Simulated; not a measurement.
# What HfTe2 (model cell, started as fluorite) distorts into, part 3 of 3

Aim: this structure of HfTe2 (model cell, started as fluorite) is to be tested for unstable modes, and one is followed downhill.

DFT PBEsol, scalar-relativistic, plane waves, PAW; PAW set soft_1.

So far. Step 5 (Energy along the mode, all amplitudes (two of the runs …): The lowest of the steps tried is at 0.32 Å, 44.5 meV/atom below the parent; the bottom of the well need not coincide with a step. Step 7 (The new phase in its own primitive cell): The largest force component left is 0.043 meV/Å and the pressure is -0.001 GPa, within the tolerances set. The cell now holds 28.92 Å³/atom. The relaxed cell has a = 4.909, c = 7.200 Å (conventional setting).

The structure was built from a prototype and need not be the compound's stable phase.

## Step 8: Modes of the new phase, k-mesh 8×8×6

A relaxed structure may still be a saddle point, so its zone-centre modes are computed. No field response is asked, since the mesh shows no gap.

Input file input.yaml:

```yaml
crystal:
  lattice:
    - [4.9090731422, 0.0, 0.0]
    - [0.0, 4.9090731422, 0.0]
    - [0.0, 0.0, 7.1995072416]
  atoms:
    - { symbol: Hf, position: [0.5, 0.5, 0.5] }
    - { symbol: Hf, position: [0.0, 0.0, 0.0] }
    - { symbol: Te, position: [0.0, 0.5, 0.7067918075] }
    - { symbol: Te, position: [0.5, 0.0, 0.2932081925] }
    - { symbol: Te, position: [0.0, 0.5, 0.2067918075] }
    - { symbol: Te, position: [0.5, 0.0, 0.7932081925] }
kpoints:
  mp_grid: { grid: [8, 8, 6] }
hamiltonian:
  xc: pbesol
  pseudopotentials: { kind: paw, paw: { folder: soft_1 }, xc_functional: pbe }
scf:
  occupations: { method: methfessel_paxton, width: 0.2 }
output:
  eigenvalues: true
phonons:
  method: dfpt
```

The run is started by

```sh
$ dft run input.yaml --threads 4 --pin off --max-ram 10240MiB --backend cpu --events-out ev --progress --plain --runs-dir out
```

Numbers of over 12 decimals in the logs are rounded to 6 here.

The program printed:

```text
zone centre: on kpoints.mp_grid the ground state, and the responses unless they are solved on pairs of k-points, stand on 100 of the mesh's 384 k-points, reduced under 4 symmetry operations, with k and −k counted as one. Each operation leaves every solved displacement unchanged or reverses it
[...]
Crystal: 6 atoms, lattice volume = 173.501 Å³
Basis set: ecut = 420 eV, 3421 PW (Γ), exchange–correlation on 72×72×100 points (8 copies of the dense FFT grid, shifted against one another)
Bands: 70, of which v1, the nominal top of the filled ones, is band 58 counted from 1 (57 counted from 0)
Symmetry: 16 space group operations
k-points: 100 of 384 (irreducible under 4 space group operations, time reversal used)
[...]
SCF iter   1: F=—  HF=-58811.671712 eV  |F-HF|=—  |Δ(HF+E_count)|=         —  Δρ=7.93e-2  dr2=2.78e1  ethr=3.10e-3  ⟨swp⟩=6.0  Hψ=24417  notcnv=0
[...]
SCF iter  13: F=-58806.873377 eV  HF=-58806.873377 eV  |F-HF|=7.28e-12  |Δ(HF+E_count)|=  4.37e-11  S|Δr|=    0.00e0  Δρ=6.19e-8  dr2=7.87e-12  ethr=1.00e-12  ⟨swp⟩=14.1  Hψ=39857  notcnv=0
SCF 1 converged in 13 iterations: F = -58806.873377 eV  dr2 = 7.87e-12
[...]
DFPT response loops at Γ: preconditioner auto → Kerker (q_TF=auto, 2.551 Å⁻¹) (partly filled bands, converged f_vac=0.068); β = 1.00, the filter's whole step (`scf.mixing.beta` (0.50) is not read by the response loops under this deck's `scf.mixing.preconditioner`; to damp them name `kerker` or `kerker_dos`, under which they read `scf.mixing.beta`, and type it under 1.00, their step now; both keys bind the ground state too); Broyden in place of MSR1
SCF converged after 13 iterations
[...]
Free energy (F): -58806.873377 eV
[...]
Internal energy: -58806.879893 eV  (E = F + TS)
E sigma→0 (E₀):  -58806.875006 eV
Entropy (-TS):   0.006517 eV (1.086 meV/atom)
Fermi energy:    11.659609 eV
[...]
--- Band table (eV; the first three rows and the last of 100) ---
  k-point 0: bands = [... 54 lower, 10.8751, 11.1309, 11.4002, 11.8291, 11.8291, 11.9843, 12.6602, 13.8035, ... 8 higher]
  k-point 1: bands = [... 54 lower, 10.1955, 11.2201, 11.2985, 11.8461, 11.8461, 12.0217, 12.6043, 13.0257, ... 8 higher]
  k-point 2: bands = [... 54 lower, 10.3168, 10.4535, 11.4807, 11.8711, 11.8711, 12.1285, 12.4027, 12.4618, ... 8 higher]
  k-point 99: bands = [... 54 lower, 10.3272, 10.3272, 11.5411, 11.5411, 12.8041, 12.8041, 13.3131, 13.3131, ... 8 higher]
--- Phonons (Γ-DFPT): 5 representative perturbations + reference, on 100 of 384 k-points (Σ response iterations 18) ---
  k mesh reduced under 4 symmetry operations, with k and −k counted as one. Each operation leaves every solved displacement unchanged or reverses it
  ASR residual: 1.827e-4 → 0.000e0 eV/Å²; symmetrization residual: 2.799e-5 eV/Å²
  ASR residual per site (eV/Å²): 1.33e-4 1.33e-4 1.83e-4 1.83e-4 1.83e-4 1.83e-4
  Γ frequencies (cm⁻¹): -31.39 -31.39 0.00 0.00 0.00 6.99 6.99 72.12 72.12 90.18 93.86 117.52 131.11 147.28 147.28 148.82 174.66 174.66
  non-analytic LO–TO correction: not included (Born effective charges unavailable; polar crystals: no LO–TO splitting at Γ)
```

Wall time 4.9 min (4 threads of Arm Neoverse V1, shared host); peak memory 3.4 GiB.

This step gave:

* sum-rule residual before enforcement: 1.83e-4 eV/Å²
* point group: 4/mmm
* highest optical mode at the zone centre (no LO-TO term): 174.7 cm⁻¹
* lowest optical zone-centre mode: -31.39 cm⁻¹

Patterns of degenerate modes are one choice out of their space. Modes at Γ, with each element's share of the kinetic energy (negative means imaginary):

| mode | frequency (cm⁻¹) | symmetry | Hf % | Te % |
| --- | --- | --- | --- | --- |
| 1 | -31.4 | Eu | 20 | 80 |
| 2 | -31.4 | Eu | 20 | 80 |
| 3 | 0.0 | acoustic | 41 | 59 |
| 4 | 0.0 | acoustic | 41 | 59 |
| 5 | 0.0 | acoustic | 41 | 59 |
| 6 | 7.0 | Eg | 63 | 37 |
| 7 | 7.0 | Eg | 63 | 37 |
| 8 | 72.1 | Eg | 22 | 78 |
| 9 | 72.1 | Eg | 22 | 78 |
| 10 | 90.2 | B1g | 68 | 32 |
| 11 | 93.9 | A1g | 0 | 100 |
| 12 | 117.5 | A2u | 59 | 41 |
| 13 | 131.1 | B2u | 0 | 100 |
| 14 | 147.3 | Eu | 39 | 61 |
| 15 | 147.3 | Eu | 39 | 61 |
| 16 | 148.8 | B1g | 32 | 68 |
| 17 | 174.7 | Eg | 15 | 85 |
| 18 | 174.7 | Eg | 15 | 85 |

Displacements in mode 1 (-31.4 cm⁻¹), the largest set to 1:
```
Hf1 -0.45 -0.01  0.00
Hf2 -0.45 -0.01  0.00
Te3 -0.37  0.02  0.00
Te4  1.00 -0.01  0.00
Te5  1.00 -0.01  0.00
Te6 -0.37  0.02  0.00
```

Displacements in mode 14 (147.3 cm⁻¹), the largest set to 1:
```
Hf1 -0.67  0.00  0.00
Hf2 -0.67  0.00  0.00
Te3  1.00  0.00  0.00
Te4 -0.06  0.00  0.00
Te5 -0.06  0.00  0.00
Te6  1.00  0.00  0.00
```

Before it was imposed, the acoustic sum rule was missed by 1.8e-4 eV/Å². Small misses are needed for a sound result but don't prove that mesh and cutoff are converged. The lowest optical mode is imaginary, 31.4i cm⁻¹, so the energy falls along it.

## Step 9: Results

| Property | Result |
| --- | --- |
| unstable mode of the parent | q = (0, -0.5, -0.5), 108i cm⁻¹ |
| depth at the lowest point sampled | 44.5 meV/atom |
| largest atomic shift at that point | 0.32 Å |
| space group reached (within 0.01 Å) | P4_2/nmc |
| energy gained over the parent (first relaxation, on the mesh of the frozen mode) | 52.8 meV/atom |
| volume per atom, phase reached | 28.9 Å³ |
| lowest optical zone-centre mode, phase reached | -31.4 cm⁻¹ |
| highest optical mode at the zone centre (no LO-TO term), phase reached | 175 cm⁻¹ |

**Reading.** Along this mode the structure falls into P4_2/nmc, 52.8 meV/atom below the parent. At the parent's cell the well is 44.53 meV/atom deep on the steps tried, with its lowest point at a shift of 0.32 Å. Relaxing atoms and cell changes the gain by +8.25 meV/atom against the lowest step (energies at zero smearing). The new phase still has an imaginary mode at the zone centre of its cell, so it is a saddle point on the way to a lower structure. Of the 2 patterns followed to their end from this parent, this one reaches the lowest energy. Each path keeps the symmetry of its pattern, so a lower phase may lie along a pattern not tried. With no gap, or one that is small against the smearing, the frequencies hang on the k mesh and the smearing, most of all near Kohn anomalies. A semilocal functional can close a gap that the real compound would have, so the metallic treatment may be an artefact of the level. Spin-orbit coupling is left out, which can matter for the heavy elements here. The PAW files were made for PBE and serve the other functionals too. The starting cell was built on a prototype and not taken from a measurement, so the phase need not exist.

[Logs are printed without paths, hosts, clocks, repeated set-up lines and the standing remarks that a program may print on its own settings, such as how far it seeks lower states.]

[Hosts, paths, dates, database ids (printed as entryN), source tags and the programs' standing remarks are cut or masked in the printed files.]
